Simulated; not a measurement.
# Simulated STM of W(110)-(rectangular two-atom cell)-N, top site

Wanted: filled- and empty-state images of W(110)-(rectangular two-atom cell)-N, top site.

Method: plane-wave DFT, PBE-D3(BJ), built-in PAW, in the first sound run; inputs show where later runs differ.

## (1) The starting structure

The cell holds 9 atoms: 8 W and 1 N. Its edges and angles: a = 4.469 Å, b = 3.160 Å, c = 26.080 Å, α = 90.0°, β = 90.0°, γ = 90.0°. Vacuum lies along c.

## (2) Relaxing the slab

The structure is relaxed first, because levels and dipoles at a surface follow the positions of the outer atoms.

The input, input.yaml:

```yaml
crystal:
  lattice:
    - [4.4689148571, 0.0, 0.0]
    - [0.0, 3.16, 0.0]
    - [0.0, 0.0, 26.079515379]
  atoms:
    - { symbol: W, position: [0.0, 0.0, 0.3259263018] }
    - { symbol: W, position: [0.5, 0.5, 0.3259263018] }
    - { symbol: W, position: [0.0, 0.5, 0.4116049425] }
    - { symbol: W, position: [0.5, 0.0, 0.4116049425] }
    - { symbol: W, position: [0.0, 0.0, 0.4972835833] }
    - { symbol: W, position: [0.5, 0.5, 0.4972835833] }
    - { symbol: W, position: [0.0, 0.5, 0.582962224] }
    - { symbol: W, position: [0.5, 0.0, 0.582962224] }
    - { symbol: "N", position: [0.5, 0.0, 0.6740736982] }
kpoints:
  mp_grid: { grid: [6, 9, 1] }
hamiltonian:
  xc: pbe
  dispersion: d3bj
scf:
  occupations: { method: fermi_dirac, width: 0.1 }
  convergence: { dr2_threshold: 1.0e-08 }
efield:
  axis: 3
  dipole_correction: true
  ramp_position: 0.97
  ramp_width: 0.06
relax:
  f_tol: 0.015
  max_steps: 90
  constraints: [{ sites: [0, 1, 2, 3] }]
output:
  write_potential: true
  write_density: true
  volumetric_format: npy
```

Started as:

```sh
$ dft run input.yaml --threads 2 --pin off --max-ram 3072MiB --backend cpu --events-out ev --progress --plain --runs-dir out
```

Numbers of over 12 decimals in the logs are rounded to 6 here.

The program printed:

```text
Engine: dft, aarch64-unknown-linux-gnu
Pseudopotentials: kind: paw
Pseudopotential: W, paw, valence charge 14, recommended cutoff 420 eV (normal), W.paw
Pseudopotential: N, paw, valence charge 5, recommended cutoff 420 eV (normal), N.paw
Functional definition: PBE
  parameter kappa = 0.804
  parameter beta = 0.066725
  exchange = pbe_x(kappa = kappa, mu = beta*pi^2/3)
  correlation = pbe_c(beta = beta)
Crystal: 9 atoms, lattice volume = 368.289 Å³
Basis set: ecut = 420 eV, 7195 PW (Γ), exchange–correlation on 60×48×360 points (8 copies of the dense FFT grid, shifted against one another)
Bands: 71, of which v1, the nominal top of the filled ones, is band 59 counted from 1 (58 counted from 0)
Symmetry: 4 space group operations
Space group: Pmm2 (ITA 25), of the structure as read, at distance tolerance 7.2e-5 Å
k-points: 20 of 54
Non-local potential: W, projectors of the file, l = 0: 3, l = 1: 2, l = 2: 2, l = 3: 1
Non-local potential: N, projectors of the file, l = 0: 2, l = 1: 2, l = 2: 1
PAW form: soft (Blöchl's): semilocal exchange-correlation on the pseudo side does not see the compensation charge
PAW one-centre angular grid: W, 590 points (default); XC on 64 Gauss nodes
PAW one-centre angular grid: N, 110 points (default); XC on 64 Gauss nodes
Initial density: superposition of atomic densities (neutral atoms: chi_scale 0, normalization atom), corrected by the library's trained network
Initial wavefunctions: pseudopotential atomic-orbital guess
Functional: x = pbe(κ = 0.804, μ = 0.219515), c = pbe(β = 0.066725)
SCF iter   1: F=—  HF=-83457.541592 eV  |F-HF|=—  |Δ(HF+E_count)|=         —  Δρ=1.06e-2  dr2=5.22e0  ethr=1.77e-3  p=-0.168 e·Å  D=-8.27e-2 V/Å  ΔV_dip=2.16 eV  dr2_dipole=1.73e0  V_vac-E_F(+/−)=7.28/5.13 eV  ⟨swp⟩=9.1  Hψ=6925  notcnv=0
efield: sawtooth ramp at fractional position 0.9700 (set: `efield.ramp_position`, or a place that a band, a saddle search or an elastic batch's reference lends), width 0.0600; the density the first Hamiltonian is built on has a dipole p = -0.168 e·Å; the dipole correction subtracts the counter field D = -8.27e-2 V/Å, which shifts the + side's vacuum level by +2.16 eV against the − side's; the planar-averaged density in the ramp window peaks in size at 2.1e-5 e/Å³
preconditioner: auto → LDOS  [metal: Δε(μ)=0.012 eV  Ē_g=4.826 eV  σ=0.100 eV  W_gap=0.03  n_scr=66 (ndim 8)  ℏωp=14.1 eV  f_vac=0.550  D(μ)=7.45/eV (n_scr^D=36)  β→1.0]
SCF iter   2: F=—  HF=-83457.402757 eV  |F-HF|=—  |Δ(HF+E_count)|=   1.39e-1  Δρ=6.44e-3  dr2=5.98e-1  ethr=1.77e-3  p=-0.199 e·Å  D=-9.79e-2 V/Å  ΔV_dip=2.55 eV  dr2_dipole=1.84e-1  V_vac-E_F(+/−)=7.42/4.87 eV  ⟨swp⟩=3.0  Hψ=2019  notcnv=0
SCF iter   3: F=—  HF=-83457.380592 eV  |F-HF|=—  |Δ(HF+E_count)|=   2.22e-2  Δρ=1.09e-3  dr2=8.27e-3  ethr=5.11e-4  p=-0.194 e·Å  D=-9.55e-2 V/Å  ΔV_dip=2.49 eV  dr2_dipole=4.27e-4  V_vac-E_F(+/−)=7.38/4.89 eV  ⟨swp⟩=2.2  Hψ=1728  notcnv=0
SCF iter   4: F=—  HF=-83457.381274 eV  |F-HF|=—  |Δ(HF+E_count)|=   6.83e-4  Δρ=2.55e-4  dr2=3.75e-4  ethr=7.07e-6  p=-0.196 e·Å  D=-9.64e-2 V/Å  ΔV_dip=2.51 eV  dr2_dipole=5.78e-6  V_vac-E_F(+/−)=7.40/4.88 eV  ⟨swp⟩=2.5  Hψ=2121  notcnv=0
SCF iter   5: F=—  HF=-83457.381390 eV  |F-HF|=—  |Δ(HF+E_count)|=   1.16e-4  Δρ=1.01e-4  dr2=8.45e-5  ethr=3.21e-7  p=-0.197 e·Å  D=-9.69e-2 V/Å  ΔV_dip=2.53 eV  dr2_dipole=1.63e-5  V_vac-E_F(+/−)=7.41/4.88 eV  ⟨swp⟩=3.1  Hψ=2696  notcnv=0
SCF iter   6: F=—  HF=-83457.381350 eV  |F-HF|=—  |Δ(HF+E_count)|=   4.03e-5  Δρ=3.97e-5  dr2=2.15e-5  ethr=7.22e-8  p=-0.198 e·Å  D=-9.72e-2 V/Å  ΔV_dip=2.53 eV  dr2_dipole=3.05e-6  V_vac-E_F(+/−)=7.41/4.88 eV  ⟨swp⟩=2.0  Hψ=1985  notcnv=0
SCF iter   7: F=—  HF=-83457.381355 eV  |F-HF|=—  |Δ(HF+E_count)|=   4.81e-6  Δρ=1.19e-5  dr2=1.19e-6  ethr=1.84e-8  p=-0.198 e·Å  D=-9.72e-2 V/Å  ΔV_dip=2.54 eV  dr2_dipole=6.87e-9  V_vac-E_F(+/−)=7.42/4.88 eV  ⟨swp⟩=2.3  Hψ=2130  notcnv=0
SCF iter   8: F=—  HF=-83457.381319 eV  |F-HF|=—  |Δ(HF+E_count)|=   3.56e-5  Δρ=3.39e-6  dr2=7.26e-8  ethr=1.02e-9  p=-0.198 e·Å  D=-9.73e-2 V/Å  ΔV_dip=2.54 eV  dr2_dipole=2.13e-9  V_vac-E_F(+/−)=7.42/4.88 eV  ⟨swp⟩=3.2  Hψ=2739  notcnv=0
SCF iter   9: F=-83457.381320 eV  HF=-83457.381319 eV  |F-HF|=2.47e-8  |Δ(HF+E_count)|=   1.56e-7  Δρ=1.17e-6  dr2=8.67e-9  ethr=8.55e-12  p=-0.198 e·Å  D=-9.73e-2 V/Å  ΔV_dip=2.54 eV  dr2_dipole=8.42e-10  V_vac-E_F(+/−)=7.42/4.88 eV  ⟨swp⟩=12.2  Hψ=11955  notcnv=0
SCF 1 converged in 9 iterations: F = -83457.381320 eV  dr2 = 8.67e-9
  greatest PAW one-centre occupation: 1.000 electrons in one spin orbital (limit 2), on the W atom at site 7 (counted from 0), in its partial waves of l = 0
relax step   1: F+E_penalty+E_count = -83457.38131952 eV  Δ(F+E_penalty+E_count) = +0.000e0 eV  max|allowed force component| = 5.104e0 eV/Å  Δτ_max = 0.0000 Å  (9 SCF iters, accepted)
Initial density: handed on by an earlier stage of this run
Initial wavefunctions: those handed on with the density
SCF iter   1: F=—  HF=-83459.450869 eV  |F-HF|=—  |Δ(HF+E_count)|=         —  Δρ=2.36e-2  dr2=7.90e0  ethr=3.10e-3  p=-0.198 e·Å  D=-9.73e-2 V/Å  ΔV_dip=2.54 eV  dr2_dipole=2.85e0  V_vac-E_F(+/−)=7.55/5.01 eV  ⟨swp⟩=6.7  Hψ=3515  notcnv=0
efield: sawtooth ramp at fractional position 0.9700 (set: `efield.ramp_position`, or a place that a band, a saddle search or an elastic batch's reference lends), width 0.0600; the density the first Hamiltonian is built on has a dipole p = -0.198 e·Å; the dipole correction subtracts the counter field D = -9.73e-2 V/Å, which shifts the + side's vacuum level by +2.54 eV against the − side's; the planar-averaged density in the ramp window peaks in size at 1.7e-6 e/Å³
preconditioner: auto → LDOS  [metal: Δε(μ)=0.020 eV  Ē_g=4.927 eV  σ=0.100 eV  W_gap=0.05  n_scr=66 (ndim 8)  ℏωp=14.1 eV  f_vac=0.553  D(μ)=6.54/eV (n_scr^D=32)  β→1.0]
SCF iter   2: F=—  HF=-83459.168254 eV  |F-HF|=—  |Δ(HF+E_count)|=   2.83e-1  Δρ=8.54e-3  dr2=6.53e-1  ethr=3.10e-3  p=-0.220 e·Å  D=-1.08e-1 V/Å  ΔV_dip=2.82 eV  dr2_dipole=6.30e-2  V_vac-E_F(+/−)=7.69/4.86 eV  ⟨swp⟩=2.2  Hψ=2072  notcnv=0
SCF iter   3: F=—  HF=-83459.178739 eV  |F-HF|=—  |Δ(HF+E_count)|=   1.05e-2  Δρ=4.72e-3  dr2=2.93e-1  ethr=5.58e-4  p=-0.205 e·Å  D=-1.01e-1 V/Å  ΔV_dip=2.63 eV  dr2_dipole=4.77e-2  V_vac-E_F(+/−)=7.53/4.90 eV  ⟨swp⟩=3.5  Hψ=2698  notcnv=0
SCF iter   4: F=—  HF=-83459.159928 eV  |F-HF|=—  |Δ(HF+E_count)|=   1.88e-2  Δρ=1.77e-3  dr2=3.90e-2  ethr=2.51e-4  p=-0.206 e·Å  D=-1.01e-1 V/Å  ΔV_dip=2.64 eV  dr2_dipole=8.19e-3  V_vac-E_F(+/−)=7.53/4.89 eV  ⟨swp⟩=1.6  Hψ=1603  notcnv=0
[...]
SCF iter  10: F=-83460.085149 eV  HF=-83460.085149 eV  |F-HF|=1.18e-8  |Δ(HF+E_count)|=   3.79e-8  Δρ=5.88e-7  dr2=3.06e-9  ethr=8.55e-12  p=-0.196 e·Å  D=-9.63e-2 V/Å  ΔV_dip=2.51 eV  dr2_dipole=8.92e-11  V_vac-E_F(+/−)=7.40/4.89 eV  ⟨swp⟩=9.3  Hψ=11184  notcnv=0
SCF 3 converged in 10 iterations: F = -83460.085149 eV  dr2 = 3.06e-9
  greatest PAW one-centre occupation: 1.000 electrons in one spin orbital (limit 2), on the W atom at site 0 (counted from 0), in its partial waves of l = 0
relax step   3: F+E_penalty+E_count = -83460.08514934 eV  Δ(F+E_penalty+E_count) = -9.263e-1 eV  max|allowed force component| = 1.863e0 eV/Å  Δτ_max = 0.1941 Å  (10 SCF iters, accepted)
[...]
relax step   4: F+E_penalty+E_count = -83460.16416120 eV  Δ(F+E_penalty+E_count) = -7.901e-2 eV  max|allowed force component| = 9.640e-1 eV/Å  Δτ_max = 0.1947 Å  (9 SCF iters, accepted)
[...]
relax step   5: F+E_penalty+E_count = -83460.17860161 eV  Δ(F+E_penalty+E_count) = -1.444e-2 eV  max|allowed force component| = 6.365e-2 eV/Å  Δτ_max = 0.0365 Å  (8 SCF iters, accepted)
[...]
relax step   6: F+E_penalty+E_count = -83460.17856887 eV  Δ(F+E_penalty+E_count) = +3.274e-5 eV  max|allowed force component| = 4.567e-2 eV/Å  Δτ_max = 0.0071 Å  (7 SCF iters, rejected (line search))
SCF iter   1: F=—  HF=-83460.178912 eV  |F-HF|=—  |Δ(HF+E_count)|=         —  Δρ=4.13e-4  dr2=1.52e-3  ethr=1.19e-5  p=-0.179 e·Å  D=-8.78e-2 V/Å  ΔV_dip=2.29 eV  dr2_dipole=4.41e-4  V_vac-E_F(+/−)=7.19/4.90 eV  ⟨swp⟩=2.0  Hψ=2319  notcnv=0
efield: sawtooth ramp at fractional position 0.9700 (set: `efield.ramp_position`, or a place that a band, a saddle search or an elastic batch's reference lends), width 0.0600; the density the first Hamiltonian is built on has a dipole p = -0.179 e·Å; the dipole correction subtracts the counter field D = -8.78e-2 V/Å, which shifts the + side's vacuum level by +2.29 eV against the − side's; the planar-averaged density in the ramp window peaks in size at 1.0e-6 e/Å³
preconditioner: auto → LDOS  [metal: Δε(μ)=0.041 eV  Ē_g=5.066 eV  σ=0.100 eV  W_gap=0.10  n_scr=66 (ndim 8)  ℏωp=14.1 eV  f_vac=0.565  D(μ)=6.34/eV (n_scr^D=32)  β→1.0]
SCF iter   2: F=—  HF=-83460.178844 eV  |F-HF|=—  |Δ(HF+E_count)|=   6.77e-5  Δρ=1.47e-4  dr2=2.06e-4  ethr=1.30e-6  p=-0.179 e·Å  D=-8.81e-2 V/Å  ΔV_dip=2.30 eV  dr2_dipole=6.01e-6  V_vac-E_F(+/−)=7.20/4.90 eV  ⟨swp⟩=2.0  Hψ=2152  notcnv=0
SCF iter   3: F=—  HF=-83460.178838 eV  |F-HF|=—  |Δ(HF+E_count)|=   5.65e-6  Δρ=8.29e-5  dr2=8.28e-5  ethr=1.76e-7  p=-0.179 e·Å  D=-8.80e-2 V/Å  ΔV_dip=2.29 eV  dr2_dipole=6.56e-6  V_vac-E_F(+/−)=7.19/4.90 eV  ⟨swp⟩=3.4  Hψ=2613  notcnv=0
SCF iter   4: F=—  HF=-83460.178726 eV  |F-HF|=—  |Δ(HF+E_count)|=   1.12e-4  Δρ=3.08e-5  dr2=9.68e-6  ethr=7.08e-8  p=-0.179 e·Å  D=-8.80e-2 V/Å  ΔV_dip=2.29 eV  dr2_dipole=7.30e-7  V_vac-E_F(+/−)=7.19/4.90 eV  ⟨swp⟩=1.6  Hψ=1769  notcnv=0
SCF iter   5: F=—  HF=-83460.178696 eV  |F-HF|=—  |Δ(HF+E_count)|=   3.06e-5  Δρ=7.45e-6  dr2=6.12e-7  ethr=8.28e-9  p=-0.179 e·Å  D=-8.80e-2 V/Å  ΔV_dip=2.29 eV  dr2_dipole=5.03e-8  V_vac-E_F(+/−)=7.20/4.90 eV  ⟨swp⟩=2.0  Hψ=1866  notcnv=0
SCF iter   6: F=—  HF=-83460.178696 eV  |F-HF|=—  |Δ(HF+E_count)|=   3.83e-9  Δρ=2.10e-6  dr2=4.37e-8  ethr=5.23e-10  p=-0.179 e·Å  D=-8.80e-2 V/Å  ΔV_dip=2.30 eV  dr2_dipole=2.73e-9  V_vac-E_F(+/−)=7.20/4.90 eV  ⟨swp⟩=2.2  Hψ=2296  notcnv=0
SCF iter   7: F=-83460.178696 eV  HF=-83460.178696 eV  |F-HF|=6.96e-9  |Δ(HF+E_count)|=   1.71e-8  Δρ=4.32e-7  dr2=1.72e-9  ethr=8.55e-12  p=-0.179 e·Å  D=-8.80e-2 V/Å  ΔV_dip=2.30 eV  dr2_dipole=1.02e-11  V_vac-E_F(+/−)=7.20/4.90 eV  ⟨swp⟩=12.0  Hψ=11449  notcnv=0
SCF 7 converged in 7 iterations: F = -83460.178696 eV  dr2 = 1.72e-9
relax step   7: F+E_penalty+E_count = -83460.17869559 eV  Δ(F+E_penalty+E_count) = -9.398e-5 eV  max|allowed force component| = 2.794e-3 eV/Å  Δτ_max = 0.0035 Å  (7 SCF iters, accepted)
NSCF: frozen V_eff on 20 k-points
the band table was solved once a step of the walk had ended and its energy, with any forces and stress, was formed, with the checks that follow a solve (6802 applications of the Hamiltonian). They found nothing against the state; the energy, forces and stress were not computed again (output.eigenvalues in the input reference)
WARN: The output density's exchange-correlation potential varies sharply where the density is thin. Do not read a vacuum level from v_tot or v_xc, or from such a field of the output density. On a cell that repeats whose density bears no net charge and no dipole along the vacuum's axis use v_es (v_loc + v_h of the components); under efield.dipole_correction with no amplitude use v_es + v_field, which holds any externa [...]
SCF converged after 7 iterations
Free energy (F): -83460.178696 eV
Harris-Foulkes:  -83460.178696 eV  (|F-HF|=6.96e-9)
Internal energy: -83459.972420 eV  (E = F + TS)
E sigma→0 (E₀):  -83460.075558 eV
Entropy (-TS):   -0.206276 eV (-22.920 meV/atom)
Fermi energy:    4.088867 eV
Dipole field:    D = -0.088008 V/Å  (p = -0.179121 e·Å, saw-weighted, corrected)
Work function:   Φ+ = 7.1952 eV   Φ− = 4.9000 eV
Levels:          The Fermi level and band energies are counted from a zero that moves with the ramp; work functions are not
--- Per-component energies (eV) ---
  E_band       = -2711.772753
  E_kinetic    = 3714.496134
  E_local      = -162226.558904  (includes V_loc(G=0)·N_el)
  E_nonlocal   = 56.499408
  E_hartree    = 79373.320744
  E_xc         = -2186.773923
  E_vxc        = -1974.800717  (∫ρ·V_xc dr)
  E_paw        = -68626.829182  (= ΣΔE_a)
  E_vpaw       = -1018.191541  (= ΣTr[D̂ρ^β])
  E_aug_tail   = -0.000379  (compensation charges beyond the density's cutoff)
  E_efield     = 0.007882  (sawtooth field / dipole correction)
  E_vefield    = -9.868531  (∫n·V_field dr)
  E_ewald      = 66440.057624
  E_disp       = -4.191824  (pairwise vdW)
  E_smearing   = -0.206276  (= −TS)
  E_closure    = 0.000000  (closes the sum)
  Σ components = -83460.178696   (vs F -83460.178696, Δ=0.00e0)
--- Forces (eV/Å), atoms counted from 1 ---
  atom   1  W      0.00000000     0.00000000     0.69941815
  atom   2  W     -0.00000000     0.00000000     0.34690189
  atom   3  W      0.00000000     0.00000000    -0.78185185
  atom   4  W      0.00000000    -0.00000000    -0.25826735
  atom   5  W     -0.00000000     0.00000000    -0.00082339
  atom   6  W      0.00000000    -0.00000000     0.00052632
  atom   7  W      0.00000000    -0.00000000    -0.00279440
  atom   8  W     -0.00000000    -0.00000000    -0.00095340
  atom   9  N      0.00000000     0.00000000    -0.00214719
  max |Σ_I F_I| component: 8.78e-6 eV/Å
--- Band table (eV; the first three rows and the last of 20) ---
  k-point 0: bands = [... 55 lower, 3.5782, 3.8133, 4.1397, 4.8140, 5.0645, 5.3309, 5.3658, 5.5160, ... 8 higher]
  k-point 1: bands = [... 55 lower, 3.4415, 3.7319, 4.1360, 4.5333, 5.1462, 5.1930, 5.5536, 5.8391, ... 8 higher]
  k-point 2: bands = [... 55 lower, 3.0110, 3.4641, 3.7470, 4.4491, 4.5498, 5.0850, 5.5171, 5.6542, ... 8 higher]
  k-point 19: bands = [... 55 lower, 4.0434, 4.6632, 4.9208, 5.3392, 5.6421, 5.7835, 5.9184, 6.1256, ... 8 higher]
--- Relaxed structure (7 steps of the walk, 6 accepted, 0 SCFs on fresh bases) ---
  F+E_penalty+E_count = -83460.17869559 eV   max|allowed force component| = 2.794e-3 eV/Å
  atoms:
    - { symbol: W, position: [0.0, 0.0, 0.325926] }
    - { symbol: W, position: [0.5, 0.500000, 0.325926] }
    - { symbol: W, position: [0.0, 0.500000, 0.4116049425] }
    - { symbol: W, position: [0.5, 0.0, 0.4116049425] }
    - { symbol: W, position: [0, 0, 0.499328] }
    - { symbol: W, position: [0.5, 0.500000, 0.495224] }
    - { symbol: W, position: [0, 0.500000, 0.582639] }
    - { symbol: W, position: [0.5, 0, 0.585511] }
    - { symbol: N, position: [0.5, 0, 0.652959] }
```

It took 5.1 min on 2 threads of Arm Neoverse N1, shared host; peak memory 0.81 GiB.

This run has no spin polarisation although its electron count is odd.

The steps of the relaxation:

| step | energy less that of the first step (eV) | largest force component (eV/Å) |
| --- | --- | --- |
| 1 | 0.0000 | 5.1036 |
| 2 | -1.7775 | 5.4156 |
| 3 | -2.7038 | 1.8630 |
| 4 | -2.7828 | 0.9640 |
| 5 | -2.7973 | 0.0636 |
| 6 | -2.7972 | 0.0457 |
| 7 | -2.7974 | 0.0028 |

Relaxation step 6 was tried and not accepted.

The run keeps the 4 symmetry operations that it works with, so distortions that break them were not tested.

The atoms that moved most (Å):

| atom | dx | dy | dz | length |
| --- | --- | --- | --- | --- |
| N9 | 0.000 | 0.000 | -0.551 | 0.551 |
| W8 | 0.000 | 0.000 | 0.066 | 0.066 |
| W6 | 0.000 | 0.000 | -0.054 | 0.054 |
| W5 | 0.000 | 0.000 | 0.053 | 0.053 |
| W7 | 0.000 | 0.000 | -0.008 | 0.008 |

This step gave:

```
energy at zero smearing        : -83460.0756 eV
work function, upper face      : 7.195 eV
work function, lower face      : 4.900 eV
dipole along the normal        : -0.1791 e·Å
step between the vacuum levels : 2.295 eV
```

The relaxation took 7 steps and lowered the energy by 2.8 eV; the largest force on the free atoms ends at 0.0028 eV/Å.

The work function of the upper face is 7.20 eV.

[end of part 1 of 3]

[Logs are printed without paths, hosts, clocks, repeated set-up lines and the standing remarks that a program may print on its own settings, such as how far it seeks lower states.]

[Hosts, paths, dates, database ids (printed as entryN), source tags and the programs' standing remarks are cut or masked in the printed files.]
